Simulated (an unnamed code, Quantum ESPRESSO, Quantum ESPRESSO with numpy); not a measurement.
# MgCdS2 (invented, alpha-NaFeO2 type): band edges in two programs, part 3 of 4

How far can the band-edge numbers of MgCdS2 (invented, alpha-NaFeO2 type) be trusted? Compute them twice, with different programs.

Quantum ESPRESSO 7.5 and the unnamed code; DFT PBEsol, scalar-relativistic, plane waves, GBRV ultrasoft pseudopotentials (the session's first sound run).

So far. Step 2 (Ground state, Quantum ESPRESSO): At this level the gap is 1.46 eV on the k-mesh of the self-consistent run, which can miss the band edges.

## Step 4: Effective masses, Quantum ESPRESSO

Central differences along 13 directions give the curvature at each extremum. Two step lengths are used, which the caption names.

bands.in reads:

```
 &control
  verbosity = 'high'
    calculation='bands',
    prefix='x',
    outdir='./tmp',
    pseudo_dir='./pseudo',
 /
 &system
  nbnd = 27
    ibrav=0,
    nat=4,
    ntyp=3,
    ecutwfc=45.0,
    ecutrho=270.0,
    occupations='fixed',
 /
 &electrons
  diago_full_acc = .true.
  diago_thr_init = 1.0d-9
    conv_thr=1.0d-12,
    mixing_beta=0.7,
    electron_maxstep=100,
 /
ATOMIC_SPECIES
 Mg     24.3050  Mg.upf
 Cd    112.4140  Cd.upf
 S      32.0600  S.upf
CELL_PARAMETERS angstrom
     1.876186251    1.083216637    6.113877733
    -1.876186251    1.083216637    6.113877733
     0.000000000   -2.166433274    6.113877733
ATOMIC_POSITIONS crystal
 Mg     0.000000000   0.000000000   0.000000000
 Cd     0.500000000   0.500000000   0.500000000
 S      0.253775025   0.253775025   0.253775025
 S      0.746224975   0.746224975   0.746224975
K_POINTS crystal
 212
   0.000000000 -0.500000000 -0.500000000 1
   0.011944173 -0.511944173 -0.500000000 1
   0.006895971 -0.493104029 -0.513791943 1
   0.038922155 -0.461077845 -0.461077845 1
   0.013321994 -0.503569617 -0.509752376 1
   0.003569617 -0.513321994 -0.490247624 1
   0.035967925 -0.480923686 -0.472477881 1
  -0.019076314 -0.535967925 -0.527522119 1
      [... 204 more points cut here ...]
```

Command:

```sh
> OMP_NUM_THREADS=1 mpirun -n 4 pw.x -nk 4 -in bands.in > bands.out
```

Numbers of over 12 decimals in the logs are rounded to 6 here.

The log of the run:

```text
[banner, memory and clock lines left out]
Program PWSCF v.7.5

     Atomic positions and unit cell read from directory:
     ./tmp/x.save/

     Message from routine setup:
     using ibrav=0 with symmetry is DISCOURAGED, use correct ibrav instead

     G-vector sticks info

     bravais-lattice index     =            0
     lattice parameter (alat)  =      12.2575  a.u.
     unit-cell volume          =     503.1018 (a.u.)^3
     number of atoms/cell      =            4
     number of atomic types    =            3
     number of electrons       =        34.00
     number of Kohn-Sham states=           27
     kinetic-energy cutoff     =      45.0000  Ry
     charge density cutoff     =     270.0000  Ry
     Exchange-correlation= SLA  PW   PSX  PSC
                           (   1   4  10   8   0   0   0)

     celldm(1)=  12.257454  celldm(2)=   0.000000  celldm(3)=   0.000000
     celldm(4)=   0.000000  celldm(5)=   0.000000  celldm(6)=   0.000000

     crystal axes: (cart. coord. in units of alat)
               a(1) = (   0.289251   0.166999   0.942574 )
               a(2) = (  -0.289251   0.166999   0.942574 )
               a(3) = (   0.000000  -0.333998   0.942574 )

     reciprocal axes: (cart. coord. in units 2 pi/alat)
               b(1) = (  1.728604  0.998010  0.353642 )
               b(2) = ( -1.728604  0.998010  0.353642 )
               b(3) = (  0.000000 -1.996020  0.353642 )

     PseudoPot. # 1 for Mg read from file:
     ./pseudo/Mg.upf
     Pseudo is Ultrasoft, Zval = 10.0
     Using radial grid of  821 points,  7 beta functions with:
                l(1) =   0
                l(2) =   0
                l(3) =   0
                l(4) =   1
                l(5) =   1
                l(6) =   2
                l(7) =   2
     Q(r) pseudized with  8 coefficients,  rinner =    1.200   1.200   1.200
                                                       1.200   1.200

     PseudoPot. # 2 for Cd read from file:
     ./pseudo/Cd.upf
     Pseudo is Ultrasoft + core correction, Zval = 12.0
     Using radial grid of  889 points,  6 beta functions with:
                l(1) =   0
                l(2) =   0
                l(3) =   1
                l(4) =   1
                l(5) =   2
                l(6) =   2
     Q(r) pseudized with  6 coefficients,  rinner =    1.000   1.000   1.000
                                                       1.000   1.000

     PseudoPot. # 3 for S  read from file:
     ./pseudo/S.upf
     Pseudo is Ultrasoft + core correction, Zval =  6.0
     Using radial grid of  907 points,  6 beta functions with:
                l(1) =   0
                l(2) =   0
                l(3) =   1
                l(4) =   1
                l(5) =   2
                l(6) =   2
     Q(r) pseudized with  8 coefficients,  rinner =    1.300   1.300   1.300
                                                       1.300   1.300

     atomic species   valence    mass     pseudopotential
     Mg               10.00    24.30500     Mg( 1.00)
     Cd               12.00   112.41400     Cd( 1.00)
     S                 6.00    32.06000     S ( 1.00)

     12 Sym. Ops., with inversion, found

   Cartesian axes

     site n.     atom                  positions (alat units)
         1        Mg     tau(   1) = (   0.0000000   0.0000000   0.0000000  )
         2        Cd     tau(   2) = (   0.0000000   0.0000000   1.4138607  )
         3        S      tau(   3) = (   0.0000000  -0.0000000   0.7176050  )
         4        S      tau(   4) = (  -0.0000000  -0.0000000   2.1101163  )

   Crystallographic axes

     site n.     atom                  positions (cryst. coord.)
         1        Mg     tau(   1) = (  0.0000000  0.0000000  0.0000000  )
         2        Cd     tau(   2) = (  0.5000000  0.5000000  0.5000000  )
         3        S      tau(   3) = (  0.2537750  0.2537750  0.2537750  )
         4        S      tau(   4) = (  0.7462250  0.7462250  0.7462250  )

     number of k points=   212
                       cart. coord. in units 2pi/alat
        k(    1) = (   0.8643019   0.4990049  -0.3536416), wk =   0.0094340
        k(    2) = (   0.9055954   0.4990049  -0.3536416), wk =   0.0094340
        k(    3) = (   0.8643019   0.5402984  -0.3536416), wk =   0.0094340
        k(    4) = (   0.8643019   0.4990049  -0.3123482), wk =   0.0094340
        k(    5) = (   0.8935008   0.5282038  -0.3536416), wk =   0.0094340
        k(    6) = (   0.8935008   0.4698060  -0.3536416), wk =   0.0094340
        [...]

                       cryst. coord.
        k(    1) = (  -0.0000000  -0.5000000  -0.5000000), wk =   0.0094340
        k(    2) = (   0.0119442  -0.5119442  -0.5000000), wk =   0.0094340
        k(    3) = (   0.0068960  -0.4931040  -0.5137919), wk =   0.0094340
        k(    4) = (   0.0389222  -0.4610778  -0.4610778), wk =   0.0094340
        k(    5) = (   0.0133220  -0.5035696  -0.5097524), wk =   0.0094340
        k(    6) = (   0.0035696  -0.5133220  -0.4902476), wk =   0.0094340
        [...]

     Dense  grid:    37681 G-vectors     FFT dimensions: (  72,  72,  72)

     Smooth grid:    20449 G-vectors     FFT dimensions: (  54,  54,  54)

     The potential is recalculated from file :
     ./tmp/x.save/charge-density

     negative rho (up, down):  2.171E-02 0.000E+00
     Starting wfcs are   22 randomized atomic wfcs +    5 random wfcs

     Band Structure Calculation
     Davidson diagonalization with overlap

     Computing kpt #:     1  of    53 on this pool

     Computing kpt #:     2  of    53 on this pool

     Computing kpt #:     3  of    53 on this pool

     Computing kpt #:     4  of    53 on this pool

     Computing kpt #:     5  of    53 on this pool

     Computing kpt #:     6  of    53 on this pool

     Computing kpt #:     7  of    53 on this pool

     Computing kpt #:     8  of    53 on this pool

     Computing kpt #:     9  of    53 on this pool

     Computing kpt #:    10  of    53 on this pool

     Computing kpt #:    11  of    53 on this pool

     Computing kpt #:    12  of    53 on this pool

     Computing kpt #:    13  of    53 on this pool

     Computing kpt #:    14  of    53 on this pool

     Computing kpt #:    15  of    53 on this pool

     Computing kpt #:    16  of    53 on this pool

[...]
Computing kpt #:    46  of    53 on this pool

     Computing kpt #:    47  of    53 on this pool

     Computing kpt #:    48  of    53 on this pool

     Computing kpt #:    49  of    53 on this pool

     Computing kpt #:    50  of    53 on this pool

     Computing kpt #:    51  of    53 on this pool

     Computing kpt #:    52  of    53 on this pool

     Computing kpt #:    53  of    53 on this pool

     ethr =  1.00E-09,  avg # of iterations = 51.3

     End of band structure calculation

          k = 0.8643 0.4990-0.3536 (  2558 PWs)   bands (ev):

   -67.0854 -34.0479 -34.0445 -34.0415  -4.1252  -4.1138  -0.2107  -0.1241
     0.0570   0.2722   0.4383   2.5200   3.0520   5.4299   5.4595   7.1968
     7.2775   8.7708  11.2657  12.5047  13.7030  13.7201  16.1893  18.4174
    19.5139  19.6748  19.7927

          k = 0.9056 0.4990-0.3536 (  2566 PWs)   bands (ev):

   -67.0854 -34.0479 -34.0445 -34.0415  -4.1329  -4.1112  -0.2090  -0.1237
     0.0571   0.2709   0.4333   2.5271   3.0636   5.4271   5.4559   7.1909
     7.2715   8.7900  11.2776  12.5156  13.6962  13.7319  16.1953  18.3904
    19.4804  19.6196  19.7529

          k = 0.8643 0.5403-0.3536 (  2566 PWs)   bands (ev):

   -67.0854 -34.0479 -34.0445 -34.0416  -4.1276  -4.1118  -0.2089  -0.1234
     0.0573   0.2709   0.4354   2.5246   3.0597   5.4125   5.4616   7.1771
     7.2710   8.7933  11.2881  12.5192  13.6777  13.7345  16.2117  18.3928
    19.4759  19.5869  19.7794

          k = 0.8643 0.4990-0.3123 (  2569 PWs)   bands (ev):

   -67.0854 -34.0479 -34.0445 -34.0415  -4.1411  -4.0979  -0.2102  -0.1243
     0.0561   0.2722   0.4364   2.5245   3.0610   5.4347   5.4425   7.1882
     7.2549   8.7935  11.2916  12.5117  13.6930  13.7195  16.2145  18.3942
    19.4651  19.6924  19.7097

     [... levels at further points cut ...]
          k =-0.2416 0.4534-0.0477 (  2569 PWs)   bands (ev):

   -67.0855 -34.0481 -34.0425 -34.0412  -4.8971  -4.0342  -0.1589  -0.0800
    -0.0113   0.1391   0.1492   3.0685   4.7356   4.9016   6.0973   6.3063
     7.3913  11.3709  12.5751  13.2415  14.5485  14.6789  15.2771  15.7580
    15.9581  16.7485  19.0033

     XML data file, pseudopotentials, collected wavefunctions
```

Numbers from this step:

- gap: 1.321 eV
- least direct gap at the extrema: 1.493 eV

Principal masses from central differences at 0.008 and 0.03 1/Å; none where several bands meet, where no mass tensor could be fitted or where the gap at the point is too small for a parabola; 0.04 and 0.08 1/Å away from Γ, extrapolated to zero step, since the plane-wave count jumps with k. Band extrema:

```
      band       point    k1      k2       k3  valleys in the zone  degeneracy  E - E_VBM (eV)  direct gap there (eV)  m1 (m_e)  m2 (m_e)  m3 (m_e)  DOS mass of one valley (m_e)  conductivity mass (m_e)  non-parabolicity (1/eV)
conduction           F     0    -0.5      0.5                    3           1           1.321                  1.493     0.218     0.251     0.489                         0.299                    0.283                        -
conduction           Γ     0       0        0                    1           1           2.172                  2.507     0.161     0.175     0.175                          0.17                     0.17                        -
   valence           T  -0.5    -0.5     -0.5                    1           2               0                  4.072         -         -         -                             -                        -                        -
   valence  Γ-S_0 0.49     0  0.1674  -0.1674                    6           1         -0.0172                  3.967     0.281      1.29      3.22                          1.05                    0.646                        -
```

Cartesian directions of the cell. Directional masses, by row:

```csv
band,point,branch from the edge,offset from the edge (eV),m along 100 (m_e),m along 010 (m_e),m along 001 (m_e),m along 110 (m_e),m along 101 (m_e),m along 011 (m_e),m along 111 (m_e)
conduction,F,1,0,0.316,0.27,0.267,0.338,0.413,0.319,0.469
conduction,Γ,1,0,0.175,0.175,0.161,0.175,0.167,0.167,0.17
valence,T,1,0,7.01,7.09,2.27,7.04,3.45,2.92,4.84
valence,T,2,0,0.271,0.272,2.27,0.272,0.484,0.497,0.379
valence,Γ-S_0 0.49,1,0,0.804,1.07,0.405,0.736,1.9,1.07,3.02
```

The refined gap is 1.321 eV, 141 meV under the value on the ground-state mesh, which misses an extremum.

## Step 5: Transport from the interpolated bands, Quantum ESPRESSO

Boltzmann transport with one relaxation time: doping only moves the chemical potential, and τ drops out of the Seebeck and Hall coefficients.

This step: DFT PBEsol, scalar-relativistic, plane waves, GBRV ultrasoft pseudopotentials (Quantum ESPRESSO with numpy post-processing).

Numbers from this step:

* hole density-of-states mass at 300 K: 4.95 m_e, all valleys
* electron density-of-states mass at 300 K: 0.626 m_e, all valleys; rough where light
* gap used: 1.321 eV

Mean of the diagonal. Seebeck coefficient against n-type doping:

```csv
n-type doping (cm^-3),300 K (μV/K),600 K (μV/K),900 K (μV/K)
1.0e17,-630,-721,-608
1.0e18,-432,-523,-574
3.0e18,-339,-429,-482
1.0e19,-240,-327,-380
3.0e19,-156,-237,-288
1.0e20,-83.9,-147,-192
3.0e20,-42.9,-82.8,-117
1.0e21,-19.9,-40.2,-60
```

Mean of the diagonal. Table of Seebeck coefficient by p-type doping:

| p-type doping (cm^-3) | 300 K (μV/K) | 600 K (μV/K) | 900 K (μV/K) |
| --- | --- | --- | --- |
| 1.0e17 | 928 | 998 | 240 |
| 1.0e18 | 729 | 800 | 817 |
| 3.0e18 | 634 | 705 | 743 |
| 1.0e19 | 531 | 602 | 641 |
| 3.0e19 | 436 | 507 | 547 |
| 1.0e20 | 332 | 403 | 443 |
| 3.0e20 | 238 | 309 | 349 |
| 1.0e21 | 141 | 207 | 246 |

Settings: bands on 12×12×12 points, 1088 star functions (5 a point), sums on 81×81×81; no shift of the gap.

## Step 6: Deformation potentials, Quantum ESPRESSO

Levels of different cells share no zero. Differences between bands need none; single edges are taken against the potential at the nuclei and a deep semicore band.

Numbers from this step:

| Property | Result |
| --- | --- |
| modulus for uniform scaling (Voigt) | 81.2 GPa |
| conduction volume potential | 1.129 eV, from the deepest semicore band |
| valence volume potential | 2.118 eV, from the deepest semicore band |
| longitudinal constants | 140.5, 140.5, 136.2 GPa, along x, y and z of the run's Cartesian frame, ions relaxed |
| effective acoustic potentials | 1.37, 3.33 eV, electrons and holes, as the scattering model takes them: the volume part, with a shear part where a uniaxial potential or b and d were obtained; below cubic symmetry the r.m.s. over the strain directions that were run, each counted once |
| bulk modulus | 81.2 GPa |
| volume deformation potential of the gap | -0.989 eV, dE_gap/dlnV |
| pressure coefficient of the gap | 12.3 meV/GPa |

Central differences at +-0.01; hydro per unit volume strain; mean over a degenerate set; potential at the nuclei: smooth potential under a Gaussian of 0.2 Å, mean over atoms; neither reference gives absolute potentials. Deformation, by row:

```
strain        band  point  kx (Å⁻¹)  ky (Å⁻¹)  kz (Å⁻¹)  dE/d(strain), from the electrostatic potential at the nuclei (eV)  the same from the deepest semicore band (eV)  lowest branch less the mean (eV)  highest branch less the mean (eV)
 hydro  conduction      F    -0.837    -0.483     0.343                                                             -1.128                                         1.129                                 -                                  -
 hydro     valence      T         0         0    -0.514                                                             -0.139                                         2.118                                 0                                  0
    xx  conduction      F    -0.837    -0.483     0.343                                                             -0.112                                         2.377                                 -                                  -
    xx  conduction      F         0     0.967     0.343                                                              -2.53                                        -0.041                                 -                                  -
    xx     valence      T         0         0    -0.514                                                             -1.415                                         1.074                            -2.073                              2.073
    zz  conduction      F    -0.837    -0.483     0.343                                                             -1.604                                         0.111                                 -                                  -
    zz     valence      T         0         0    -0.514                                                              2.367                                         4.082                                 0                                  0
```

One per cent more volume, by uniform scaling, moves the gap of 1.32 eV by -10 meV.

## Step 7: Bands over the whole zone, the unnamed code

This step: DFT PBEsol, scalar-relativistic, plane waves, PAW; PAW set soft_1 (unnamed code).

input.yaml reads:

```yaml
crystal:
  lattice:
    - [1.8761862509, 1.083216637, 6.113877733]
    - [-1.8761862509, 1.083216637, 6.113877733]
    - [0.0, -2.1664332741, 6.113877733]
  atoms:
    - { symbol: Mg, position: [0.0, 0.0, 0.0] }
    - { symbol: Cd, position: [0.5, 0.5, 0.5] }
    - { symbol: S, position: [0.2535547111, 0.2535547111, 0.2535547111] }
    - { symbol: S, position: [0.7464452889, 0.7464452889, 0.7464452889] }
kpoints:
  mp_grid: { grid: [9, 9, 9] }
  band_path:
    path:
      - [[0.0, 0.0, 0.0], [0.5, 0.5, 0.5], [0.81240639, 0.18759361, 0.5]]
      - [[0.5, -0.18759361, 0.18759361], [0.5, 0.0, 0.0], [0.0, 0.0, 0.0], [0.34379681, -0.34379681, 0.0]]
      - [[0.65620319, 0.0, 0.34379681], [0.5, 0.0, 0.5], [0.0, 0.0, 0.0]]
    npoints: 8
hamiltonian:
  xc: pbesol
  pseudopotentials: { kind: paw, paw: { folder: soft_1 }, xc_functional: pbe }
scf:
  occupations: { method: gaussian, width: 0.01 }
  n_extra_bands: 10
output:
  eigenvalues: true
  boltztrap: { nscf_kmesh: [12, 12, 12] }
checkpoint:
  read: start.run
  write: ck
  compress: false
  write_wavefunctions: false
  write_every: 100000
```

Command:

```sh
> dft run input.yaml --threads 4 --pin off --max-ram 9216MiB --backend cpu --events-out ev --progress --plain --runs-dir out
```

The log of the run:

```text
Warning: checkpoint.read: basis.xc_grid differs: saved 2, current 1 (points along each axis for each point of the dense box; where the key is left out runs that use forces, runs that use the stress, dielectric runs by a finite field, finite-displacement phonons, runs of phonons.displacement_patterns under a GGA or a meta-GGA, phonons by method: dfpt, dielectric runs by the response, runs on support functions, runs on [...]
[...]
--- Band table (eV; the first three rows and the last of 85) ---
  k-point 0: bands = [... 17 lower, 7.9595, 7.9719, 8.0347, 8.0347, 10.5586, 12.2149, 14.6315, 14.6315, ... 6 higher]
  k-point 1: bands = [... 17 lower, 7.3182, 7.8409, 7.9151, 8.0682, 11.3185, 12.8081, 14.0338, 14.9755, ... 6 higher]
  k-point 2: bands = [... 17 lower, 6.1157, 7.5061, 7.6951, 7.9085, 12.0777, 13.0076, 14.6619, 15.4502, ... 6 higher]
  k-point 84: bands = [... 17 lower, 7.2185, 7.4418, 7.8657, 8.3308, 12.6918, 13.1863, 14.7968, 15.2879, ... 6 higher]
[key lines of the parts left out:]
SCF converged after 2 iterations
Free energy (F): -11869.967624 eV
Fermi energy:    9.100400 eV
```

Elapsed: 8.3 s, on 4 threads; peak memory 0.46 GiB.

This step gave:

```
free energy                         : -11869.9676 eV
energy per atom                     : -2967.4919 eV
volume per atom                     : 18.64 Å³/atom
gap on the ground-state mesh        : 1.482 eV
direct gap on the ground-state mesh : 1.694 eV
```

Electronic bands along the path, in eV, zero at the Fermi level of the run; v1 is the highest filled band, c1 the lowest empty one:

```
     point     v4     v3     v2     v1    c1    c2    c3    c4
         Γ  -1.14  -1.13  -1.07  -1.07  1.46  3.11  5.53  5.53
   halfway  -1.37  -1.37  -0.84  -0.84  2.46  3.28  5.85  5.85
         T  -1.49  -1.49  -0.73  -0.73  3.35  3.43  6.30  6.46
   halfway  -2.56  -2.31  -1.80  -1.38  2.84  4.32  5.44  5.69
        H2  -3.63  -3.54  -1.99  -1.84  2.37  3.56  5.67  6.30
jump to H0  -3.63  -3.54  -1.99  -1.84  2.37  3.56  5.67  6.30
   halfway  -3.62  -3.34  -2.17  -2.12  3.01  4.39  5.25  5.77
         L  -3.20  -2.56  -2.20  -1.76  2.37  3.06  5.39  6.05
   halfway  -3.27  -1.69  -1.46  -1.27  2.92  3.97  5.74  6.28
         Γ  -1.14  -1.13  -1.07  -1.07  1.46  3.11  5.53  5.53
   halfway  -3.60  -2.41  -2.13  -0.76  3.24  4.54  5.40  6.27
        S0  -4.27  -3.27  -2.15  -1.79  2.36  4.00  5.21  6.39
jump to S2  -4.27  -3.27  -2.15  -1.79  2.36  4.00  5.21  6.39
   halfway  -3.49  -2.55  -1.81  -1.22  1.35  3.96  4.66  5.00
         F  -2.74  -2.71  -0.99  -0.91  0.60  3.09  4.30  5.53
   halfway  -3.00  -2.05  -1.03  -0.96  2.54  3.50  5.63  6.72
         Γ  -1.14  -1.13  -1.07  -1.07  1.46  3.11  5.53  5.53
```

On this path the gap is indirect, 1.34 eV, with the valence top at T and the conduction bottom at F. The least direct gap is 1.52 eV.

[end of part 3 of 4]

[Launcher and loader lines and one remark on files are left out of these logs.]

[Logs are printed without paths, hosts, clocks, repeated set-up lines and the standing remarks that a program may print on its own settings, such as how far it seeks lower states.]

[Hosts, paths, dates, database ids (printed as entryN), source tags and the programs' standing remarks are cut or masked in the printed files.]
